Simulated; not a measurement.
# Al(111) / 6.0 Å vacuum / Cd(0001) under bias

Do two unlike metals across vacuum rectify? Test case: Al(111) / 6.0 Å vacuum / Cd(0001).

Main program and level: unnamed code; plane-wave DFT, PBE, PAW files; density and current solved under bias between two reservoirs (Landauer), atoms on ideal sites; PAW set soft_1.

## 1. Starting point

The cell holds 20 atoms: 11 Al and 9 Cd. Cell: a = 2.862 Å, b = 2.862 Å, c = 67.708 Å, α = 90.0°, β = 90.0°, γ = 120.0°. It derives from Al and Cd. Regions: left lead, 11 atoms (11 Al); right lead, 9 atoms (9 Cd). Vacuum lies along c.

## 2. Under bias

The density is solved on a 8×8 mesh with one point along the slab's normal, since vacuum closes the cell; the transmission takes a finer 22×22 mesh, because tunnelling weighs small parts of the zone. The current is taken at 300 K, and the energy step of 0.036 eV resolves that Fermi function; the density is filled with the wider smearing of 0.1 eV, which the coarser mesh needs. The outer part of each lead acts as a reservoir. Both signs of the bias are run because the two electrodes differ.

The input, input.yaml:

```yaml
crystal:
  lattice:
    - [2.862347037, 0.0, 0.0]
    - [-1.4311735185, 2.4788652485, 0.0]
    - [0.0, 0.0, 67.7083105197]
  atoms:
    - { symbol: Al, position: [0.0, 0.0, 0.1033846502] }
    - { symbol: Al, position: [0.3333333333, 0.6666666667, 0.1379017804] }
    - { symbol: Al, position: [0.6666666667, 0.3333333333, 0.1724189106] }
    - { symbol: Al, position: [0.0, 0.0, 0.2069360408] }
    - { symbol: Al, position: [0.3333333333, 0.6666666667, 0.241453171] }
    - { symbol: Al, position: [0.6666666667, 0.3333333333, 0.2759703012] }
    - { symbol: Al, position: [0.0, 0.0, 0.3104874314] }
    - { symbol: Al, position: [0.3333333333, 0.6666666667, 0.3450045616] }
    - { symbol: Al, position: [0.6666666667, 0.3333333333, 0.3795216917] }
    - { symbol: Al, position: [0.0, 0.0, 0.4140388219] }
    - { symbol: Al, position: [0.3333333333, 0.6666666667, 0.4485559521] }
    - { symbol: Cd, position: [0.3333333333, 0.6666666667, 0.5371713666] }
    - { symbol: Cd, position: [0.6666666667, 0.3333333333, 0.5821018645] }
    - { symbol: Cd, position: [0.3333333333, 0.6666666667, 0.6270323624] }
    - { symbol: Cd, position: [0.6666666667, 0.3333333333, 0.6719628603] }
    - { symbol: Cd, position: [0.3333333333, 0.6666666667, 0.7168933582] }
    - { symbol: Cd, position: [0.6666666667, 0.3333333333, 0.7618238561] }
    - { symbol: Cd, position: [0.3333333333, 0.6666666667, 0.806754354] }
    - { symbol: Cd, position: [0.6666666667, 0.3333333333, 0.8516848519] }
    - { symbol: Cd, position: [0.3333333333, 0.6666666667, 0.8966153498] }
kpoints:
  mp_grid: { grid: [8, 8, 1] }
hamiltonian:
  xc: pbe
  pseudopotentials: { kind: paw, paw: { folder: soft_1 } }
scf:
  occupations: { method: fermi_dirac, width: 0.1 }
  max_iter: 80
output:
  current_voltage:
    leads: [[4, 5], [14, 16]]
    bias: [0.3, -0.3, 0.6, -0.6]
    kmesh: [22, 22]
    de: 0.036
    electrode_ends: [10, 11]
  write_potential: true
  write_density: true
  volumetric_format: npy
  elf: true
```

Launch:

```
$ dft run input.yaml --threads 4 --pin off --max-ram 15360MiB --backend cpu --events-out ev --progress --plain --runs-dir out
```

Numbers of over 12 decimals in the logs are rounded to 6 here.

Log:

```text
Engine: dft, aarch64-unknown-linux-gnu
Pseudopotentials: kind: paw
Pseudopotential: Al, paw, valence charge 3, recommended cutoff 420 eV (normal), soft_1/Al.paw
Pseudopotential: Cd, paw, valence charge 20, recommended cutoff 420 eV (normal), soft_1/Cd.paw
Functional definition: PBE
  parameter kappa = 0.804
  parameter beta = 0.066725
  exchange = pbe_x(kappa = kappa, mu = beta*pi^2/3)
  correlation = pbe_c(beta = beta)
Crystal: 20 atoms, lattice volume = 480.416 Å³
Basis set: ecut = 420 eV, 9443 PW (Γ)
Bands: 128, of which v1, the nominal top of the filled ones, is band 107 counted from 1 (106 counted from 0)
Symmetry: 6 space group operations
Space group: P3m1 (ITA 156), of the structure as read, at distance tolerance 7.8e-5 Å
k-points: 10 of 64 (time reversal used)
Non-local potential: Al, projectors of the file, l = 0: 2, l = 1: 2, l = 2: 1
Non-local potential: Cd, projectors of the file, l = 0: 3, l = 1: 2, l = 2: 2, l = 3: 1
PAW form: soft (Blöchl's): semilocal exchange-correlation on the pseudo side does not see the compensation charge
PAW one-centre angular grid: Al, 110 points (default); XC on 64 Gauss nodes
PAW one-centre angular grid: Cd, 590 points (default); XC on 64 Gauss nodes
Initial wavefunctions: pseudopotential atomic-orbital guess
Functional: x = pbe(κ = 0.804, μ = 0.219515), c = pbe(β = 0.066725)
SCF iter   1: F=—  HF=-80211.378007 eV  |F-HF|=—  |Δ(HF+E_count)|=         —  Δρ=3.64e-2  dr2=2.79e3  ethr=3.10e-3  ⟨swp⟩=7.7  Hψ=5388  notcnv=0  defer=18
preconditioner: auto → LDOS  [metal: Δε(μ)=0.056 eV  Ē_g=8.618 eV  σ=0.100 eV  W_gap=0.14  n_scr=50 (ndim 8)  ℏωp=20.1 eV  f_vac=0.190  D(μ)=7.46/eV (n_scr^D=36)  β→1.0]
SCF iter   2: F=—  HF=-80202.627646 eV  |F-HF|=—  |Δ(HF+E_count)|=    8.75e0  Δρ=2.37e-2  dr2=6.26e0  ethr=3.10e-3  ⟨swp⟩=3.4  Hψ=2431  notcnv=0  defer=55
SCF iter   3: F=—  HF=-80202.845825 eV  |F-HF|=—  |Δ(HF+E_count)|=   2.18e-1  Δρ=2.67e-2  dr2=7.87e0  ethr=2.94e-3  ⟨swp⟩=3.0  Hψ=2729  notcnv=0  defer=51
SCF iter   4: F=—  HF=-80201.818748 eV  |F-HF|=—  |Δ(HF+E_count)|=    1.03e0  Δρ=2.08e-3  dr2=3.58e-1  ethr=2.94e-3  ⟨swp⟩=2.3  Hψ=2337  notcnv=0  defer=48
SCF iter   5: F=—  HF=-80201.810481 eV  |F-HF|=—  |Δ(HF+E_count)|=   8.27e-3  Δρ=6.45e-4  dr2=3.75e-2  ethr=1.68e-4  ⟨swp⟩=2.3  Hψ=1449  notcnv=0  defer=47
SCF iter   6: F=—  HF=-80201.808936 eV  |F-HF|=—  |Δ(HF+E_count)|=   1.54e-3  Δρ=3.69e-4  dr2=2.90e-3  ethr=1.76e-5  ⟨swp⟩=2.1  Hψ=1730  notcnv=0  defer=47
SCF iter   7: F=—  HF=-80201.808476 eV  |F-HF|=—  |Δ(HF+E_count)|=   4.60e-4  Δρ=8.97e-5  dr2=4.62e-4  ethr=1.36e-6  ⟨swp⟩=2.2  Hψ=1921  notcnv=0  defer=47
SCF iter   8: F=—  HF=-80201.808439 eV  |F-HF|=—  |Δ(HF+E_count)|=   3.62e-5  Δρ=3.45e-5  dr2=5.63e-5  ethr=2.17e-7  ⟨swp⟩=2.1  Hψ=1664  notcnv=0  defer=47
SCF iter   9: F=—  HF=-80201.808484 eV  |F-HF|=—  |Δ(HF+E_count)|=   4.45e-5  Δρ=1.30e-5  dr2=7.40e-6  ethr=2.64e-8  ⟨swp⟩=2.3  Hψ=1756  notcnv=0  defer=46
SCF iter  10: F=—  HF=-80201.808484 eV  |F-HF|=—  |Δ(HF+E_count)|=   3.46e-7  Δρ=3.83e-6  dr2=6.12e-7  ethr=3.48e-9  ⟨swp⟩=2.1  Hψ=1772  notcnv=0  defer=46
SCF iter  11: F=-80201.808483 eV  HF=-80201.808484 eV  |F-HF|=4.08e-8  |Δ(HF+E_count)|=   4.89e-9  Δρ=1.73e-6  dr2=4.80e-8  ethr=4.69e-11  ⟨swp⟩=17.3  Hψ=5447  notcnv=0
SCF 1 converged in 11 iterations: F = -80201.808483 eV  dr2 = 4.80e-8
  greatest PAW one-centre occupation: 1.000 electrons in one spin orbital (limit 2), on the Cd atom at site 18 (counted from 0), in its partial waves of l = 0
bias +0 V, iteration  1: dr2 2.80e-1 eV, mean Fermi level 8.1073 eV
bias +0 V, iteration  2: dr2 5.08e-3 eV, mean Fermi level 8.1032 eV
bias +0 V, iteration  3: dr2 2.79e-4 eV, mean Fermi level 8.1043 eV
bias +0 V, iteration  4: dr2 1.81e-5 eV, mean Fermi level 8.1045 eV
bias +0 V, iteration  5: dr2 3.01e-6 eV, mean Fermi level 8.1044 eV
bias +0 V, iteration  6: dr2 1.95e-7 eV, mean Fermi level 8.1045 eV
bias +0 V, iteration  7: dr2 2.78e-8 eV, mean Fermi level 8.1045 eV
bias +0.3 V, iteration  1: dr2 3.55e1 eV, mean Fermi level 8.0908 eV
bias +0.3 V, iteration  2: dr2 3.78e0 eV, mean Fermi level 8.1031 eV
bias +0.3 V, iteration  3: dr2 6.37e-4 eV, mean Fermi level 8.1041 eV
bias +0.3 V, iteration  4: dr2 1.80e-4 eV, mean Fermi level 8.1056 eV
bias +0.3 V, iteration  5: dr2 3.22e-6 eV, mean Fermi level 8.1055 eV
bias +0.3 V, iteration  6: dr2 3.66e-7 eV, mean Fermi level 8.1055 eV
bias +0.3 V, iteration  7: dr2 5.44e-8 eV, mean Fermi level 8.1055 eV
bias -0.3 V, iteration  1: dr2 2.65e-4 eV, mean Fermi level 8.1031 eV
bias -0.3 V, iteration  2: dr2 5.77e-6 eV, mean Fermi level 8.1037 eV
bias -0.3 V, iteration  3: dr2 3.27e-7 eV, mean Fermi level 8.1038 eV
bias -0.3 V, iteration  4: dr2 1.97e-7 eV, mean Fermi level 8.1039 eV
bias -0.3 V, iteration  5: dr2 8.94e-9 eV, mean Fermi level 8.1039 eV
bias +0.6 V, iteration  1: dr2 1.18e-3 eV, mean Fermi level 8.1051 eV
bias +0.6 V, iteration  2: dr2 2.02e-4 eV, mean Fermi level 8.1061 eV
bias +0.6 V, iteration  3: dr2 3.16e-6 eV, mean Fermi level 8.1067 eV
bias +0.6 V, iteration  4: dr2 2.24e-7 eV, mean Fermi level 8.1068 eV
bias +0.6 V, iteration  5: dr2 2.09e-7 eV, mean Fermi level 8.1068 eV
bias +0.6 V, iteration  6: dr2 5.69e-9 eV, mean Fermi level 8.1068 eV
bias -0.6 V, iteration  1: dr2 8.51e-4 eV, mean Fermi level 8.1014 eV
bias -0.6 V, iteration  2: dr2 8.40e-6 eV, mean Fermi level 8.1032 eV
bias -0.6 V, iteration  3: dr2 1.42e-6 eV, mean Fermi level 8.1034 eV
bias -0.6 V, iteration  4: dr2 1.22e-6 eV, mean Fermi level 8.1036 eV
bias -0.6 V, iteration  5: dr2 5.33e-8 eV, mean Fermi level 8.1036 eV
transmission: 176 of 1716 steps passed
transmission: 349 of 1716 steps passed
[...]
transmission: 1716 of 1716 steps passed
WARN: The output density's exchange-correlation potential varies sharply where the density is thin. Do not read a vacuum level from v_tot or v_xc, or from such a field of the output density. On a cell that repeats whose density bears no net charge and no dipole along the vacuum's axis use v_es (v_loc + v_h of the components); under efield.dipole_correction with no amplitude use v_es + v_field, which holds any externa [...]
SCF converged after 11 iterations
Free energy (F): -80201.808483 eV
Harris-Foulkes:  -80201.808484 eV  (|F-HF|=4.08e-8)
Internal energy: -80201.539406 eV  (E = F + TS)
E sigma→0 (E₀):  -80201.673945 eV
Entropy (-TS):   -0.269077 eV (-13.454 meV/atom)
Fermi energy:    8.100085 eV
--- Per-component energies (eV) ---
  E_band       = -4631.771844
  E_kinetic    = 4213.959593
  E_local      = -1195628.903020  (includes V_loc(G=0)·N_el)
  E_nonlocal   = 1171.677696
  E_hartree    = 596364.939366
  E_xc         = -1830.707196
  E_vxc        = -2095.360353  (∫ρ·V_xc dr)
  E_paw        = -42037.715409  (= ΣΔE_a)
  E_vpaw       = -5023.137996  (= ΣTr[D̂ρ^β])
  E_aug_tail   = 0.002838  (compensation charges beyond the density's cutoff)
  E_ewald      = 557545.206725
  E_smearing   = -0.269077  (= −TS)
  E_closure    = 0.000000  (closes the sum)
  Σ components = -80201.808483   (vs F -80201.808483, Δ=0.00e0)
--- Band table (eV; the first three rows and the last of 10) ---
  k-point 0: bands = [... 103 lower, 5.3072, 5.9342, 6.5218, 7.0030, 7.7743, 8.1662, 9.0351, 9.3819, ... 17 higher]
  k-point 1: bands = [... 103 lower, 5.6651, 6.4588, 6.8713, 7.4863, 8.1196, 8.6247, 9.3773, 9.8190, ... 17 higher]
  k-point 2: bands = [... 103 lower, 7.2057, 7.8587, 7.9216, 8.8388, 9.0306, 9.8549, 9.9458, 10.3174, ... 17 higher]
  k-point 9: bands = [... 103 lower, 7.9059, 8.0580, 8.0588, 8.1918, 8.2428, 8.2585, 8.3708, 8.4899, ... 17 higher]
--- Current–voltage curve ---
  leads      : [4, 5] from 7.00 to 30.37 and [14, 16] from 36.37 to 60.71 Å, reservoirs outside 21.87 and 45.22
  electrodes : end at 30.37 and 36.37 Å
  density    : 168 bands, filled at a thermal energy of 1.000e-1 eV; current at 300 K
  bias (V)   current (A)   every other point   every other energy   edges, levels   drop (V)   electrons moved   misfit (meV)   iterations
        +0      0.0000e0            0.0000e0             0.0000e0        0.0000e0     +0.000            0.00e0          168.7   7
      +0.3     3.1508e-7           3.1098e-7            3.1507e-7      4.7332e-14     +0.297           3.93e-3          178.9   7
      -0.3    -3.1961e-7          -3.0870e-7           -3.1962e-7      8.1024e-13     -0.296          -3.95e-3          159.4   5
      +0.6     6.3276e-7           6.3451e-7            6.3282e-7      1.1642e-10     +0.594           7.87e-3          189.4   6
      -0.6    -6.4337e-7          -6.2975e-7           -6.4337e-7      5.5128e-12     -0.593          -7.88e-3          150.5   5
  At 0 V the conductance is 1.0584e-6 S, 1.4916e13 S/m².
```

Elapsed: 4.8 min, on 4 threads of Arm Neoverse V2, shared host; peak memory 2.3 GiB; 17 min of CPU time.

Numbers from this step:

| Property | Result |
| --- | --- |
| free energy | -80201.8085 eV |
| energy at zero smearing | -80201.6739 eV |
| Fermi energy | 8.100 eV |
| conductance at 0 V | 1.49e13 S/m² |
| conductance at 0 V per cell | 0.01366 G₀ |
| current at 0.3 V | 3.15e-7 A |
| voltage drop at 0.3 V | 0.2972 V |
| current at -0.3 V | -3.20e-7 A |
| voltage drop at -0.3 V | -0.2965 V |
| current at 0.6 V | 6.33e-7 A |
| voltage drop at 0.6 V | 0.5942 V |
| current at -0.6 V | -6.43e-7 A |
| voltage drop at -0.6 V | -0.5928 V |
| cell area | 7.095 Å² |
| I/V at the lowest positive bias, per cell | 0.01356 G₀ |

Cell area 7.095 Å². The current through one cell, I by bias:

```tsv
bias (V)	current through one cell, I (μA)
-0.600	-0.643
-0.300	-0.320
0.000	0
0.300	0.315
0.600	0.633
```

Curves for up to five of the biases; the window between the two Fermi levels is ±V/2. The transmission per spin, zone mean by energy, zero at the mean Fermi level; read off at these points:

```tsv
energy (eV)	0 V	0.3 V	-0.3 V	0.6 V	-0.6 V
-0.576	-	-	-	0.00810	0.00801
-0.504	-	-	-	0.00865	0.00842
-0.396	-	0.00958	0.00948	0.00949	0.00930
-0.324	-	0.0102	0.0102	0.0101	0.0119
-0.252	0.0109	0.0108	0.0108	0.0107	0.0107
-0.180	0.0116	0.0115	0.0123	0.0115	0.0115
-0.072	0.0126	0.0127	0.0127	0.0126	0.0127
0.000	0.0134	0.0135	0.0138	0.0135	0.0136
0.072	0.0144	0.0144	0.0144	0.0144	0.0146
0.180	0.0159	0.0159	0.0158	0.0156	0.0160
0.252	0.0170	0.0168	0.0171	0.0167	0.0170
0.324	-	0.0179	0.0181	0.0178	0.0181
0.396	-	0.0191	0.0193	0.0190	0.0194
0.504	-	-	-	0.0207	0.0212
0.576	-	-	-	0.0222	0.0227
```

Open channels of the leads at 0 V, zone mean against energy, zero at the Fermi level:

```tsv
energy (eV)	channels left	channels right
-0.288	1.29	0.548
-0.252	1.28	0.523
-0.216	1.25	0.523
-0.180	1.28	0.523
-0.144	1.30	0.523
-0.108	1.33	0.523
-0.072	1.33	0.498
-0.036	1.33	0.523
0.000	1.33	0.535
0.036	1.30	0.548
0.072	1.33	0.572
0.108	1.33	0.597
0.144	1.35	0.572
0.180	1.37	0.585
0.216	1.39	0.560
0.252	1.42	0.560
0.288	1.37	0.585
```

The Hartree potential energy less that at 0 V, planar mean by z:

```tsv
z (Å)	0.3 V (eV)	-0.3 V (eV)	0.6 V (eV)	-0.6 V (eV)
2.5	0.0742	-0.0814	0.145	-0.166
5.0	0.141	-0.143	0.278	-0.289
7.5	0.151	-0.150	0.302	-0.299
10.0	0.151	-0.150	0.302	-0.299
12.5	0.151	-0.152	0.301	-0.302
15.0	0.151	-0.152	0.302	-0.303
17.5	0.151	-0.148	0.301	-0.297
20.0	0.150	-0.146	0.300	-0.292
22.5	0.150	-0.149	0.300	-0.297
25.0	0.150	-0.149	0.300	-0.298
27.5	0.151	-0.150	0.301	-0.299
30.0	0.150	-0.149	0.300	-0.298
32.5	0.0899	-0.0872	0.182	-0.172
35.0	-0.127	0.129	-0.252	0.259
37.5	-0.144	0.145	-0.287	0.290
40.0	-0.148	0.149	-0.297	0.298
42.5	-0.149	0.149	-0.298	0.298
45.0	-0.147	0.148	-0.295	0.297
47.5	-0.145	0.148	-0.290	0.296
50.0	-0.148	0.148	-0.295	0.296
52.5	-0.149	0.149	-0.296	0.297
55.0	-0.150	0.149	-0.298	0.299
57.5	-0.148	0.149	-0.296	0.299
60.0	-0.145	0.147	-0.292	0.294
62.5	-0.140	0.139	-0.279	0.276
65.0	-0.0768	0.0724	-0.153	0.142
67.5	-0.00424	-0.00149	-0.0102	-0.00613
```

ELF in the ca plane at fractional y = 0.667, with atoms of Al and Cd within 0.2 Å of it. It is the smooth field of the valence electrons, not physical close to the nuclei.

Ten even steps from '0' (0.00) to '9' (0.89), each cell a mean:
```
56666765555557776531000001222222221122332211
56666765555456776521000001222222221122332211
66655666665566787631000001222232211122222211
76543456666642257742000001223454311222222211
65422346667621326753000001223697421233333321
65422346667622426753000001223797421233333321
76533456666631257752000001223454321222222211
66655566666566787631000001222232211122222211
```
Columns run along c (16.0 Å, from fractional 0.37 to 0.61 of the cell), rows up along a (2.9 Å). Atoms in or near the plane, at fractional coordinates: Al at (0.45, 0.33), Cd at (0.54, 0.33).

Valence density in the ca plane at fractional y = 0.667, with atoms of Al and Cd within 0.2 Å of it. It is the smooth field of the valence electrons, not physical close to the nuclei.

Ten steps, logarithmic in the rise over the least value, from '0' (0 e/Å³) to '9' (21 e/Å³), each cell a mean:
```
11111111111111110000000000001111100012432100
11111111111111110000000000001111100012442100
11111111111111111000000000001343210012222100
11111111111111111000000000013676410011111100
11100111111110001000000000015899620001111001
11100111111110001000000000015899620001111001
11111111111111011000000000014687410011111000
11111111111111111000000000002343210012221100
```
Columns run along c (16.0 Å, from fractional 0.37 to 0.61 of the cell), rows up along a (2.9 Å). Atoms in or near the plane, at fractional coordinates: Al at (0.45, 0.33), Cd at (0.54, 0.33).

Electrostatic potential energy in the ca plane at fractional y = 0.667, with atoms of Al and Cd within 0.2 Å of it. With pseudopotentials it is smooth inside the atoms' cores, unlike the true potential.

Values in eV, 5 rows by 16 columns, each cell a mean:
```
 -5   6  -4   3   8   7  11  12  12  11   8   6  10  -1  -7   9
  0   7   1   5   3   1  10  12  12  11   1  -2   9   3  -2   9
  7  10   8   8  -2  -2   8  12  12  10 -12 -16   6   8   7   9
  8  10   9   8  -1   1   7  12  12   9 -14 -17   6   9   8   9
  3   8   4   6   0  -3   9  12  12  10  -4  -9   8   5   2   9
```
Columns run along c (16.0 Å, from fractional 0.37 to 0.61 of the cell; values clipped at the 3rd and 97th percentile), rows up along a (2.9 Å). Atoms in or near the plane, at fractional coordinates: Al at (0.45, 0.33), Cd at (0.54, 0.33).

The biased cycles converged, and the potential of a lead differs from one period to the next by at most 189 meV, more than the few hundredths of an eV wanted.

By hand: at 0.6 V the transmission averages 0.0136 per spin between −V/2 and V/2, so I ≈ G0 T V = 7.748×10⁻⁵ S × 0.0136 × 0.6 V = 6.3e-7 A, against 6.3e-7 A from the program's sum.

## 3. Differences of the sweep

This step: plane-wave DFT, PBE, PAW files; density and current solved under bias between two reservoirs (Landauer), differences of the sweep; PAW set soft_1.

dI/dV by differences against bias:

```tsv
bias (V)	dI/dV by differences (G0 a cell)
-0.450	0.0139
-0.150	0.0138
0.150	0.0136
0.450	0.0137
```

Rectification, by row:

```tsv
|V| (V)	I(+V) / |I(-V)|
0.3	0.9858
0.6	0.9835
```

## 4. Results

```yaml
conductance_at_0_v: 1.5e13 S/m²
current_density_at_minus_0p6_v: -9.07e12 A/m²
current_density_at_minus_0p3_v: -4.50e12 A/m²
current_density_at_0p3_v: 4.44e12 A/m²
current_density_at_0p6_v: 8.92e12 A/m²
voltage_drop_at_0p6_v: 0.594 V
```

**Reading.** The junction passes 8.9e12 A/m² at 0.6 V and has a conductance of 1.5e13 S/m² at 0 V. With 0.014 G0 per surface cell the junction is in the tunnelling regime. 99.0 % of the bias falls between the cuts in the two leads at 0.6 V, the rest at the reservoirs. From 0.3 to 0.6 V in size, I/V changes by a factor of 1.0 on the positive branch (near linear) and 1.0 on the negative one (near linear). At ±0.6 V the two directions differ by 1.7 % (0.76 % on the half mesh), too little to show a rectification. The leads' potential fails to repeat by up to 189 meV, more than the few hundredths of an eV wanted. On every other k-point the current differs by up to 3.4 % (at -0.3 V), a sign, though no proof, that the mesh serves. Cd(0001) is compressed by 3.9 % in plane to fit Al(111), at its own atomic volume.

[Logs are printed without paths, hosts, clocks, repeated set-up lines and the standing remarks that a program may print on its own settings, such as how far it seeks lower states.]

[Hosts, paths, dates, database ids (printed as entryN), source tags and the programs' standing remarks are cut or masked in the printed files.]
